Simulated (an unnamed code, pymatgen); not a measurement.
## Indexing a powder pattern

Radiation: neutrons of λ = 1.5402 Å. One phase. It contains Sr, Se and O. Its calculated density is 4.40 g/cm³.

The pattern is calculated, not measured: kinematic powder neutron diffraction, constant wavelength, bound coherent scattering lengths of natural elements, Lorentz factor 1/(sin² θ cos θ), nuclear scattering alone (pymatgen; isotropic B of 0.85 Å² (Sr), 0.95 Å² (Se) and 1.06 Å² (O)). Listed are lines of intensity 1 or more between 5° and 80°.

2θ in degrees (relative intensity): 29.217 (100), 41.793 (99), 51.806 (43), 60.586 (24), 68.661 (77), 76.310 (64)

**Task.** Index the lines, give the cell and say what the absences tell of the space group.

Take 1/d² = (2 sin θ/λ)² for each line. The values are whole multiples N of one number, 0.026815 Å⁻², so the metric is cubic with N = h² + k² + l².

| 2θ (°) | 1/d² (Å⁻²) | N | hkl | a = d√N (Å) |
| --- | --- | --- | --- | --- |
| 29.217 | 0.10726 | 4 | 200 | 6.1067 |
| 41.793 | 0.21452 | 8 | 220 | 6.1068 |
| 51.806 | 0.32179 | 12 | 222 | 6.1067 |
| 60.586 | 0.42904 | 16 | 400 | 6.1068 |
| 68.661 | 0.53630 | 20 | 420 | 6.1067 |
| 76.310 | 0.64356 | 24 | 422 | 6.1068 |

Cell: a = 6.1068 Å; volume 227.7 Å³.

A caution: the listed lines alone also index on a primitive cell 8 times smaller. The lines that need the cell above are too weak to be listed or lie outside the range, so it follows only from the chemistry or from better data.

In the true cell: In the true structure no condition holds for general hkl: the lattice is primitive. The space group sets no further condition on zones or rows. Absences alone leave P23, Pm-3, P432, P-43m and Pm-3m; intensities must choose among them. The listed lines don't settle it: they also obey conditions that the true group lacks (for one, hkl: h, k, l all odd or all even; hhl: l=2n), since the lines that break them are weak, overlapped or out of range. Groups such as F-43c, Fm-3c, F23, Fm-3, F432, F-43m, Fm-3m and Ia-3, each with conditions of its own, can't be excluded from this list.

The cell's mass is ρV/1.6605 = 603 u, which 1 × Sr4Se3O (603.36 u each) matches.

The pattern was computed from this structure, Sr4Se3O, Pm-3m (no. 221):

| site | atom | x | y | z |
| --- | --- | --- | --- | --- |
| 3d | Sr | 0 | 1/2 | 0 |
| 1b | Sr | 1/2 | 1/2 | 1/2 |
| 3c | Se | 0 | 1/2 | 1/2 |
| 1a | O | 0 | 0 | 0 |

The structure is made up (other elements in a known structure type) and was relaxed with DFT (PBE) in that symmetry; it need not be stable.

What the underlying runs cost (Sr4Se3O), all on 4 threads of Arm Neoverse V2, shared host:

| program | run | level | atoms | k-mesh | cutoff | wall time |
| --- | --- | --- | --- | --- | --- | --- |
| pymatgen | neutron powder pattern | – | – | – | – | 1.3 s |
| unnamed code | cell relaxation | PBE | 8 | 5×5×5 | 420 eV | 8.2 s |

[A formula made up here can match a known compound.]
